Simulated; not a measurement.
# A bimetallic surface: V on Al(110), three quarters in the top layer, both faces, part 2 of 6

Aim: core-level shifts, shell centres and work function of V on Al(110), three quarters in the top layer, both faces.

DFT, PBE, plane-wave PAW, default files, scalar-relativistic.

So far, work function, upper face (eV): step 2 (the clean face) 3.90.

In doubt: warnings of the run leave room for a lower electronic state, so energies may not be the lowest and differences between runs may mislead.

## Step 3: Relaxing the atoms

System of this step: Al3V. The cell holds 24 atoms: 6 V and 18 Al. Its edges and angles: a = 8.080 Å, b = 5.713 Å, c = 21.142 Å, α = 90.0°, β = 90.0°, γ = 90.0°. It derives from Al. How the cell was made: overlayer; added: V; how: three quarters in the top layer, both faces. Regions: L1, 4 atoms (1 Al and 3 V); L2, 4 atoms (4 Al); L3, 4 atoms (4 Al); mid, 4 atoms (4 Al); rest, 8 atoms (5 Al and 3 V). Vacuum lies along c.

Levels and vacuum steps follow bond lengths, so the atoms are relaxed first. 8 atoms are held to stand for the bulk.

input.yaml reads:

```yaml
crystal:
  lattice:
    - [8.08, 0.0, 0.0]
    - [0.0, 5.713422792, 0.0]
    - [0.0, 0.0, 21.14177849]
  atoms:
    - { symbol: V, position: [0.0, 0.0, 0.668902027], spin: 2.0 }
    - { symbol: V, position: [0.5, 0.0, 0.668902027], spin: 2.0 }
    - { symbol: V, position: [0.0, 0.5, 0.668902027], spin: 2.0 }
    - { symbol: Al, position: [0.5, 0.5, 0.668902027] }
    - { symbol: Al, position: [0.25, 0.25, 0.601341216] }
    - { symbol: Al, position: [0.75, 0.25, 0.601341216] }
    - { symbol: Al, position: [0.25, 0.75, 0.601341216] }
    - { symbol: Al, position: [0.75, 0.75, 0.601341216] }
    - { symbol: Al, position: [0.0, 0.0, 0.533780405] }
    - { symbol: Al, position: [0.5, 0.0, 0.533780405] }
    - { symbol: Al, position: [0.0, 0.5, 0.533780405] }
    - { symbol: Al, position: [0.5, 0.5, 0.533780405] }
    - { symbol: Al, position: [0.25, 0.25, 0.466219595] }
    - { symbol: Al, position: [0.75, 0.25, 0.466219595] }
    - { symbol: Al, position: [0.25, 0.75, 0.466219595] }
    - { symbol: Al, position: [0.75, 0.75, 0.466219595] }
    - { symbol: Al, position: [0.0, 0.0, 0.398658784] }
    - { symbol: Al, position: [0.5, 0.0, 0.398658784] }
    - { symbol: Al, position: [0.0, 0.5, 0.398658784] }
    - { symbol: Al, position: [0.5, 0.5, 0.398658784] }
    - { symbol: V, position: [0.25, 0.25, 0.331097973], spin: 2.0 }
    - { symbol: V, position: [0.75, 0.25, 0.331097973], spin: 2.0 }
    - { symbol: V, position: [0.25, 0.75, 0.331097973], spin: 2.0 }
    - { symbol: Al, position: [0.75, 0.75, 0.331097973] }
magnetization:
  spin_polarized: true
kpoints:
  mp_grid: { grid: [4, 6, 1] }
scf:
  occupations: { method: fermi_dirac, width: 0.05 }
  n_extra_bands: 18
hamiltonian:
  xc: pbe
  pseudopotentials: { kind: paw }
output:
  forces: true
  write_potential: true
  volumetric_format: []
relax:
  f_tol: 0.03
  max_steps: 45
  constraints: [{ sites: [8, 9, 10, 11, 12, 13, 14, 15] }]
```

Command:

```sh
> dft run input.yaml --threads 4 --pin off --max-ram 14336MiB --backend cpu --events-out ev --progress --plain --runs-dir out
```

Numbers of over 12 decimals in the logs are rounded to 6 here.

Log:

```text
Warning: the band count 84 (scf.n_extra_bands) hosts the net moment |M| = 12.0000 μB (N_el = 132) but caps the reachable moment at 2·n_bands − N_el = 36.0000 μB, below the 96 bands that the automatic rule leaves for it — a moment growing past the seed, or the majority channel's smearing tail, pins there with fewer empty majority states than that count leaves; raise or omit scf.n_extra_bands unless the cap is intended
[...]
Crystal: 24 atoms, lattice volume = 975.999 Å³
Basis set: ecut = 420 eV, 19159 PW (Γ), exchange–correlation on 120×80×288 points (8 copies of the dense FFT grid, shifted against one another)
Bands: 84, of which v1, the nominal top of the filled ones, is band 66 counted from 1 (65 counted from 0)
Symmetry: 2 space group operations
[...]
k-points: 14 of 24
[...]
Starting moments: Σ|m| = 12 μB on 6 of 24 sites
[...]
SCF iter   1: F=—  HF=-27141.484380 eV  |F-HF|=—  |Δ(HF+E_count)|=         —  Δρ=1.30e-2 (↑1.30e-2 ↓1.14e-2)  dr2=3.98e1  dr2_m=1.74e-1  M=11.055 μB ∫|m|=12.574 μB  β_m=0.30  ethr=3.10e-3  ⟨swp⟩=10.0  Hψ=11474  notcnv=0
[...]
spin=Collinear: LDOS preconditioning applied to the charge; magnetization (m = ρ↑ − ρ↓) channel mixes plain (no charge-response kernel on spin).
SCF iter   2: F=—  HF=-27138.805869 eV  |F-HF|=—  |Δ(HF+E_count)|=    2.68e0  Δρ=9.42e-3 (↑9.42e-3 ↓8.40e-3)  dr2=1.84e1  dr2_m=9.72e-2  M=11.616 μB ∫|m|=13.056 μB  β_m=0.57  ethr=3.10e-3  ⟨swp⟩=3.1  Hψ=4007  notcnv=0  defer=40
[...]
SCF iter  12: F=-27137.541288 eV  HF=-27137.541288 eV  |F-HF|=3.31e-7  |Δ(HF+E_count)|=   1.01e-6  Δρ=4.50e-6 (↑4.50e-6 ↓2.28e-6)  dr2=5.21e-7  dr2_m=4.00e-8  M=17.107 μB ∫|m|=18.612 μB  ethr=2.31e-9  ⟨swp⟩=11.9  Hψ=21281  notcnv=0
SCF 1 converged in 12 iterations: F = -27137.541288 eV  dr2 = 5.21e-7
  Residual-converged pass: ⟨swp⟩=1.1  Hψ=2467  notcnv=0  max |occ|·‖R‖ = 7.0e-9 eV (tolerance 1.0e-8 eV)  dr2=5.21e-7  dr2_m=4.00e-8  dr2_onsite=6.88e-8  max |Δocc| = 7.1e-12
[...]
relax step   1: F+E_penalty+E_count = -27137.54128796 eV  Δ(F+E_penalty+E_count) = +0.000e0 eV  max|allowed force component| = 1.175e0 eV/Å  Δτ_max = 0.0000 Å  (12 SCF iters, dr2 threshold 2.25e-5 eV, accepted)
[...]
Starting moments: Σ|m| = 12 μB on 6 of 24 sites; this step starts from the density that it was given
[...]
SCF iter   7: F=-27138.660313 eV  HF=-27138.660326 eV  |F-HF|=1.36e-5  |Δ(HF+E_count)|=   2.41e-5  Δρ=2.94e-5 (↑2.94e-5 ↓1.72e-5)  dr2=2.02e-5  dr2_m=2.21e-6  M=14.432 μB ∫|m|=16.039 μB  ethr=6.54e-8  ⟨swp⟩=13.4  Hψ=22894  notcnv=0
SCF 2 converged in 7 iterations: F = -27138.660313 eV  dr2 = 2.02e-5
relax step   2: F+E_penalty+E_count = -27138.66031281 eV  Δ(F+E_penalty+E_count) = -1.119e0 eV  max|allowed force component| = 4.627e-1 eV/Å  Δτ_max = 0.1949 Å  (7 SCF iters, dr2 threshold 8.63e-5 eV, accepted)
SCF iter   1: F=—  HF=-27138.773300 eV  |F-HF|=—  |Δ(HF+E_count)|=         —  Δρ=5.61e-3 (↑5.61e-3 ↓4.48e-3)  dr2=3.90e-1  dr2_m=1.95e-1  M=13.161 μB ∫|m|=14.866 μB  β_m=0.30  ethr=2.71e-3  ⟨swp⟩=4.2  Hψ=5441  notcnv=0  defer=20
[...]
SCF iter   8: F=-27138.763220 eV  HF=-27138.763221 eV  |F-HF|=1.54e-6  |Δ(HF+E_count)|=   5.11e-7  Δρ=9.61e-6 (↑9.61e-6 ↓4.72e-6)  dr2=2.01e-6  dr2_m=1.21e-7  M=13.467 μB ∫|m|=15.047 μB  ethr=7.50e-10  ⟨swp⟩=11.6  Hψ=21575  notcnv=0
SCF 3 converged in 8 iterations: F = -27138.763220 eV  dr2 = 2.01e-6
relax step   3: F+E_penalty+E_count = -27138.76321952 eV  Δ(F+E_penalty+E_count) = -1.029e-1 eV  max|allowed force component| = 1.572e-1 eV/Å  Δτ_max = 0.1101 Å  (8 SCF iters, dr2 threshold 1.34e-5 eV, accepted)
[...]
relax step   4: F+E_penalty+E_count = -27138.77281096 eV  Δ(F+E_penalty+E_count) = -9.591e-3 eV  max|allowed force component| = 1.800e-2 eV/Å  Δτ_max = 0.0283 Å  (7 SCF iters, dr2 threshold 2.86e-6 eV, accepted)
[...]
SCF iter   3: F=-27138.772811 eV  HF=-27138.772811 eV  |F-HF|=5.38e-9  |Δ(HF+E_count)|=   2.14e-8  Δρ=9.57e-7 (↑9.57e-7 ↓7.15e-7)  dr2=1.17e-8  dr2_m=4.04e-9  M=13.483 μB ∫|m|=15.100 μB  ethr=9.08e-12  ⟨swp⟩=8.5  Hψ=16399  notcnv=0
SCF 5 converged in 3 iterations: F = -27138.772811 eV  dr2 = 1.17e-8
relax step   5: F+E_penalty+E_count = -27138.77281107 eV  Δ(F+E_penalty+E_count) = -1.141e-7 eV  max|allowed force component| = 1.799e-2 eV/Å  Δτ_max = 0.0000 Å  (3 SCF iters, accepted)
NSCF: frozen V_eff on 14 k-points
[...]
WARN: an SCF from antiferromagnetic starting moments (2.00, 2.13, -2.00, 0.00, 0.00, 0.00, 0.00, 0.00, 0.00, 0.00, 0.00, 0.00, 0.00, 0.00, 0.00, 0.00, 0.00, 0.00, 0.00, 0.00, -2.00, -2.13, 2.00, 0.00 Bohr magnetons, atom by atom) was not made, by what the run has read of turns of its moments that order reads lower: the deck asks for what bars it, or types moments that do (magnetization.spin_polarized, in the input re [...]
SCF converged after 3 iterations
Magnetization: 13.4832 μB (72.7416 up, 59.2584 down)
Absolute magnetization: 15.1076 μB (∫|ρ↑−ρ↓|, with the PAW one-centre terms)
[...]
Per-site moments (μB) at R_I (Å): [(1.747173, 1.073270), (1.978177, 1.078199), (1.616708, 1.066198), (-0.041910, 1.156287), (-0.017583, 1.108047), (-0.017138, 1.110539), (-0.015095, 1.107339), (-0.013540, 1.106326), (-0.013709, 1.073270), (-0.00635035, 1.078199), (0.000649134, 1.066198), (0.024003, 1.164640), (-0.013709, 1.073270), (-0.00635035, 1.078199), (0.000649134, 1.066198), (0.024003, 1.164640), (-0.017583, 1.108047), (-0.017138, 1.110539), (-0.015095, 1.107339), (-0.013540, 1.106326), (1.747173, 1.073270), (1.978177, 1.078199), (1.616708, 1.066198), (-0.041910, 1.156287)]
Free energy (F): -27138.772811 eV
[...]
Internal energy: -27138.605062 eV  (E = F + TS)
E sigma→0 (E₀):  -27138.688936 eV
Entropy (-TS):   -0.167750 eV (-6.990 meV/atom)
Fermi energy:    1.478461 eV
[...]
--- Forces (eV/Å), atoms counted from 1 ---
  atom   1  V     -0.00173901    -0.00103905     0.01799251
  atom   2  V      0.00481771    -0.00291073     0.00023990
  atom   3  V     -0.00429530    -0.00247194     0.00728469
  atom   4  Al    -0.00260404    -0.00071168    -0.01328546
  atom   5  Al     0.00095506    -0.00097014     0.00863499
  atom   6  Al     0.00100518    -0.00332506    -0.00468928
  atom   7  Al     0.00085905    -0.00044249     0.01395945
  atom   8  Al    -0.00133403     0.00252050     0.00018372
  atom   9  Al     0.01325972     0.03329158    -0.13511424
  atom  10  Al    -0.00368555     0.02927923    -0.01227408
  atom  11  Al     0.00171484    -0.03374564    -0.06252894
  atom  12  Al     0.01264129    -0.03012325     0.02847861
  atom  13  Al    -0.01325972    -0.03329158     0.13511424
  atom  14  Al     0.00368555    -0.02927923     0.01227408
  atom  15  Al    -0.00171484     0.03374564     0.06252894
  atom  16  Al    -0.01264129     0.03012325    -0.02847861
  atom  17  Al    -0.00095506     0.00097014    -0.00863499
  atom  18  Al    -0.00100518     0.00332506     0.00468928
  atom  19  Al    -0.00085905     0.00044249    -0.01395945
  atom  20  Al     0.00133403    -0.00252050    -0.00018372
  atom  21  V      0.00173901     0.00103905    -0.01799251
  atom  22  V     -0.00481771     0.00291073    -0.00023990
  atom  23  V      0.00429530     0.00247194    -0.00728469
  atom  24  Al     0.00260404     0.00071168     0.01328546
  max |Σ_I F_I| component: 2.78e-17 eV/Å
--- Band table (eV; the first three rows and the last of 28) ---
  k-point 0 ↑: bands = [... 62 lower, 0.6094, 0.6455, 0.6523, 0.8699, 0.8741, 1.0919, 1.2218, 1.3253, ... 14 higher]
  k-point 1 ↑: bands = [... 62 lower, 0.7239, 0.7483, 0.7500, 0.9396, 1.0169, 1.1583, 1.1875, 1.2764, ... 14 higher]
  k-point 2 ↑: bands = [... 62 lower, 0.7986, 0.8394, 0.9420, 0.9849, 1.0591, 1.1074, 1.1412, 1.2373, ... 14 higher]
  k-point 13 ↓: bands = [... 62 lower, 1.8716, 1.9398, 2.0599, 2.2147, 2.2284, 2.3518, 2.3815, 2.3896, ... 14 higher]
--- Relaxed structure (5 steps of the walk, 5 accepted, 0 SCFs on fresh bases) ---
  F+E_penalty+E_count = -27138.77281107 eV   max|allowed force component| = 1.799e-2 eV/Å
  atoms:
    - { symbol: V, position: [-0.00113243, -0.000285162, 0.656847] }
    - { symbol: V, position: [0.500699, -0.000165322, 0.657413] }
    - { symbol: V, position: [-0.00137894, 0.499912, 0.656036] }
    - { symbol: Al, position: [0.500111, 0.499483, 0.667325] }
    - { symbol: Al, position: [0.248583, 0.247722, 0.606420] }
    - { symbol: Al, position: [0.751118, 0.247879, 0.604380] }
    - { symbol: Al, position: [0.248008, 0.752143, 0.606054] }
    - { symbol: Al, position: [0.750751, 0.751616, 0.605800] }
    - { symbol: Al, position: [0.0, 0.0, 0.533780] }
    - { symbol: Al, position: [0.5, 0.0, 0.533780] }
    - { symbol: Al, position: [0.0, 0.5, 0.533780] }
    - { symbol: Al, position: [0.5, 0.5, 0.533780] }
    - { symbol: Al, position: [0.25, 0.25, 0.466219595] }
    - { symbol: Al, position: [0.75, 0.25, 0.466219595] }
    - { symbol: Al, position: [0.25, 0.750000, 0.466219595] }
    - { symbol: Al, position: [0.75, 0.750000, 0.466219595] }
    - { symbol: Al, position: [0.00141665, 0.00227832, 0.393580] }
    - { symbol: Al, position: [0.498882, 0.00212101, 0.395620] }
    - { symbol: Al, position: [0.00199165, 0.497857, 0.393946] }
    - { symbol: Al, position: [0.499249, 0.498384, 0.394200] }
    - { symbol: V, position: [0.251132, 0.250285, 0.343153] }
    - { symbol: V, position: [0.749301, 0.250165, 0.342587] }
    - { symbol: V, position: [0.251379, 0.750088, 0.343964] }
    - { symbol: Al, position: [0.749889, 0.750517, 0.332675] }
```

Wall time 4.4 min (4 threads of Arm Neoverse V1, shared host); peak memory 3.2 GiB; 17 min of CPU time.

Step by step:

```
step  energy less that of the first step (eV)  largest force component (eV/Å)
   1                                   0.0000                          1.1752
   2                                  -1.1190                          0.4627
   3                                  -1.2219                          0.1572
   4                                  -1.2315                          0.0180
   5                                  -1.2315                          0.0180
```

The run keeps the 2 symmetry operations that it works with, so distortions that break them were not tested.

The atoms that moved most (Å):

```
atom      dx      dy      dz  length
 V23   0.011   0.001   0.272   0.272
  V3  -0.011  -0.001  -0.272   0.272
 V21   0.009   0.002   0.255   0.255
  V1  -0.009  -0.002  -0.255   0.255
 V22  -0.006   0.001   0.243   0.243
  V2   0.006  -0.001  -0.243   0.243
 Al5  -0.011  -0.013   0.107   0.109
Al17   0.011   0.013  -0.107   0.109
```

This step gave:

```yaml
free_energy: -27138.7728 eV
energy_at_zero_smearing: -27138.6889 eV
smearing_term_ts: 0.1677 eV
fermi_energy: 1.478 eV
magnetization: 13.48 μB
absolute_magnetization: 15.11 μB
symmetry_operations: 2
work_function_upper_face: 3.913 eV
work_function_lower_face: 3.913 eV
```

The relaxation ends 51 meV an atom lower, with a largest force component of 0.018 eV/Å on the free atoms. For the work function, upper face, step 2 gave 3.90 eV; this run, with spin polarised and 24 atoms, gives 3.91 eV.

## Step 4: Layer-resolved bands, DOS and potential

This is the main run. States are solved along the surface zone's path and weighed by where they lie along the normal, since photoemission sees the top layers. The cell holds 4 small cells, so the bands are unfolded.

input.yaml reads:

```yaml
crystal:
  lattice:
    - [8.08, 0.0, 0.0]
    - [0.0, 5.713422792, 0.0]
    - [0.0, 0.0, 21.14177849]
  atoms:
    - { symbol: V, position: [-0.0011324328, -0.0002851625, 0.6568471928], spin: 2.0 }
    - { symbol: V, position: [0.5006986078, -0.0001653222, 0.6574128315], spin: 2.0 }
    - { symbol: V, position: [-0.0013789378, 0.4999121051, 0.6560358882], spin: 2.0 }
    - { symbol: Al, position: [0.5001113986, 0.4994827284, 0.6673249373] }
    - { symbol: Al, position: [0.2485833531, 0.2477216757, 0.606420198] }
    - { symbol: Al, position: [0.7511184943, 0.2478789908, 0.6043802129] }
    - { symbol: Al, position: [0.2480083538, 0.752143187, 0.6060542133] }
    - { symbol: Al, position: [0.7507512397, 0.7516164836, 0.6058004949] }
    - { symbol: Al, position: [0.0, 0.0, 0.533780405] }
    - { symbol: Al, position: [0.5, 0.0, 0.533780405] }
    - { symbol: Al, position: [0.0, 0.5, 0.533780405] }
    - { symbol: Al, position: [0.5, 0.5, 0.533780405] }
    - { symbol: Al, position: [0.25, 0.25, 0.466219595] }
    - { symbol: Al, position: [0.75, 0.25, 0.466219595] }
    - { symbol: Al, position: [0.25, 0.75, 0.466219595] }
    - { symbol: Al, position: [0.75, 0.75, 0.466219595] }
    - { symbol: Al, position: [0.0014166469, 0.0022783243, 0.393579802] }
    - { symbol: Al, position: [0.4988815057, 0.0021210092, 0.3956197871] }
    - { symbol: Al, position: [0.0019916462, 0.497856813, 0.3939457867] }
    - { symbol: Al, position: [0.4992487603, 0.4983835164, 0.3941995051] }
    - { symbol: V, position: [0.2511324328, 0.2502851625, 0.3431528072], spin: 2.0 }
    - { symbol: V, position: [0.7493013922, 0.2501653222, 0.3425871685], spin: 2.0 }
    - { symbol: V, position: [0.2513789378, 0.7500878949, 0.3439641118], spin: 2.0 }
    - { symbol: Al, position: [0.7498886014, 0.7505172716, 0.3326750627] }
magnetization:
  spin_polarized: true
kpoints:
  mp_grid: { grid: [6, 8, 1] }
scf:
  occupations: { method: fermi_dirac, width: 0.05 }
  n_extra_bands: 26
hamiltonian:
  xc: pbe
  pseudopotentials: { kind: paw }
output:
  forces: true
  write_potential: true
  volumetric_format: []
  dos:
    projected:
      site_lists:
        layer_1: [3, 2, 1, 0]
        layer_2: [7, 6, 5, 4]
        layer_3: [8, 9, 10, 11]
        middle: [12, 13, 14, 15]
        other_layers: [16, 17, 18, 19, 20, 21, 22, 23]
    de: 0.05
    e_range: [-30, 12]
    method: { smearing: { sigma: 0.15, scheme: gaussian } }
  eigenstates:
    kpoints:
      - [0.0, 0.0, 0.0]
      - [-0.125, 0.0, 0.0]
      - [-0.25, 0.0, 0.0]
      - [-0.375, 0.0, 0.0]
      - [0.5, 0.0, 0.0]
      - [0.375, 0.0, 0.0]
      # [... 9 more points ...]
      - [0.0, -0.2, 0.0]
      - [0.0, -0.1, 0.0]
    e_range: [-8.0, 4.0]
    unfold:
      supercell_matrix: [[2, 0, 0], [0, 2, 0], [0, 0, 1]]
      layers:
        axis: 3
        edges: [0.143476, 0.430919, 0.431019, 0.569689, 0.569789, 0.856522]
```

Log:

```text
[...]
Crystal: 24 atoms, lattice volume = 975.999 Å³
Basis set: ecut = 420 eV, 19159 PW (Γ), exchange–correlation on 120×80×288 points (8 copies of the dense FFT grid, shifted against one another)
Bands: 92, of which v1, the nominal top of the filled ones, is band 66 counted from 1 (65 counted from 0)
Symmetry: 2 space group operations
[...]
k-points: 26 of 48
[...]
Starting moments: Σ|m| = 12 μB on 6 of 24 sites
[...]
SCF iter   1: F=—  HF=-27145.555398 eV  |F-HF|=—  |Δ(HF+E_count)|=         —  Δρ=3.02e-2 (↑3.02e-2 ↓2.24e-2)  dr2=4.05e1  dr2_m=4.57e0  M=5.347 μB ∫|m|=6.734 μB  β_m=0.30  ethr=3.10e-3  ⟨swp⟩=9.0  Hψ=23336  notcnv=0  defer=2
[...]
SCF iter  14: F=-27138.790122 eV  HF=-27138.790122 eV  |F-HF|=8.23e-9  |Δ(HF+E_count)|=   1.82e-9  Δρ=9.72e-7 (↑9.72e-7 ↓2.73e-7)  dr2=1.27e-8  dr2_m=2.54e-9  M=13.671 μB ∫|m|=15.248 μB  ethr=4.19e-11  ⟨swp⟩=23.9  Hψ=39600  notcnv=0
SCF 1 converged in 14 iterations: F = -27138.790122 eV  dr2 = 1.27e-8
[...]
WARN: an SCF from ferrimagnetic starting moments (2.00, 2.14, -2.00, 0.00, 0.00, 0.00, 0.00, 0.00, 0.00, 0.00, 0.00, 0.00, 0.00, 0.00, 0.00, 0.00, 0.00, 0.00, 0.00, 0.00, 2.00, 2.14, -2.00, 0.00 Bohr magnetons, atom by atom) was not made, by what the run has read of turns of its moments that order reads lower: the deck asks for what bars it, or types moments that do (magnetization.spin_polarized, in the input referen [...]
[...]
SCF converged after 14 iterations
Magnetization: 13.6708 μB (72.8354 up, 59.1646 down)
Absolute magnetization: 15.2554 μB (∫|ρ↑−ρ↓|, with the PAW one-centre terms)
[...]
Per-site moments (μB) at R_I (Å): [(1.753080, 1.073270), (1.994025, 1.078199), (1.644458, 1.066198), (-0.039580, 1.156287), (-0.016955, 1.108047), (-0.016411, 1.110539), (-0.014790, 1.107339), (-0.012355, 1.106326), (-0.011249, 1.073270), (-0.00569112, 1.078199), (0.00259912, 1.066198), (0.024094, 1.164640), (-0.011249, 1.073270), (-0.00569112, 1.078199), (0.00259912, 1.066198), (0.024094, 1.164640), (-0.016955, 1.108047), (-0.016411, 1.110539), (-0.014790, 1.107339), (-0.012355, 1.106326), (1.753080, 1.073270), (1.994025, 1.078199), (1.644458, 1.066198), (-0.039580, 1.156287)]
Free energy (F): -27138.790122 eV
[...]
Internal energy: -27138.628446 eV  (E = F + TS)
E sigma→0 (E₀):  -27138.709284 eV
Entropy (-TS):   -0.161676 eV (-6.736 meV/atom)
Fermi energy:    1.476622 eV
[...]
--- Forces (eV/Å), atoms counted from 1 ---
  atom   1  V      0.00053925    -0.00112089     0.01953470
  atom   2  V      0.00449941     0.00059372     0.00557429
  atom   3  V      0.00275452    -0.00910425     0.01581636
  atom   4  Al    -0.00391305    -0.00393816    -0.01237823
  atom   5  Al     0.00398391    -0.00099195    -0.00218683
  atom   6  Al    -0.00003191    -0.00866345    -0.00471883
  atom   7  Al     0.00067192     0.00010424     0.00947521
  atom   8  Al    -0.00793154     0.00516144    -0.00687922
  atom   9  Al     0.01263600     0.03715624    -0.13478457
  atom  10  Al    -0.00395952     0.02779222    -0.01721822
  atom  11  Al     0.00261285    -0.03580043    -0.06212126
  atom  12  Al     0.01282308    -0.02865112     0.02704696
  atom  13  Al    -0.01263600    -0.03715624     0.13478457
  atom  14  Al     0.00395952    -0.02779222     0.01721822
  atom  15  Al    -0.00261285     0.03580043     0.06212126
  atom  16  Al    -0.01282308     0.02865112    -0.02704696
  atom  17  Al    -0.00398391     0.00099195     0.00218683
  atom  18  Al     0.00003191     0.00866345     0.00471883
  atom  19  Al    -0.00067192    -0.00010424    -0.00947521
  atom  20  Al     0.00793154    -0.00516144     0.00687922
  atom  21  V     -0.00053925     0.00112089    -0.01953470
  atom  22  V     -0.00449941    -0.00059372    -0.00557429
  atom  23  V     -0.00275452     0.00910425    -0.01581636
  atom  24  Al     0.00391305     0.00393816     0.01237823
  max |Σ_I F_I| component: 8.67e-19 eV/Å
--- Band table (eV; the first three rows and the last of 52) ---
  k-point 0 ↑: bands = [... 62 lower, 0.6071, 0.6426, 0.6485, 0.8690, 0.8729, 1.0890, 1.2192, 1.3225, ... 22 higher]
  k-point 1 ↑: bands = [... 62 lower, 0.6812, 0.7062, 0.7220, 0.9083, 0.9756, 1.1362, 1.2006, 1.2959, ... 22 higher]
  k-point 2 ↑: bands = [... 62 lower, 0.7503, 0.7891, 0.8942, 0.9844, 1.0686, 1.1432, 1.1677, 1.2338, ... 22 higher]
  k-point 25 ↓: bands = [... 62 lower, 1.8803, 1.9478, 2.0702, 2.2204, 2.2357, 2.3627, 2.3913, 2.4018, ... 22 higher]
```

It took 4.4 min on 4 threads; peak memory 4.5 GiB.

This step gave:

| Item | Value |
| --- | --- |
| free energy | -27138.7901 eV |
| energy at zero smearing | -27138.7093 eV |
| smearing term TS | 0.1617 eV |
| Fermi energy | 1.477 eV |
| magnetization | 13.67 μB |
| absolute magnetization | 15.26 μB |
| share of occupied states in no projected shell | 0.0144 of the occupied states in the window |
| DOS at the Fermi level | 19.77 states/eV/cell |
| work function, upper face | 3.916 eV |
| work function, lower face | 3.916 eV |

[end of part 2 of 6]

[Logs are printed without paths, hosts, clocks, repeated set-up lines and the standing remarks that a program may print on its own settings, such as how far it seeks lower states.]

[Hosts, paths, dates, database ids (printed as entryN), source tags and the programs' standing remarks are cut or masked in the printed files.]

[Maps of the electrostatic potential energy from the program leave out the sawtooth potential of an applied field or a dipole correction, so their vacuum need not be flat; work functions include it.]
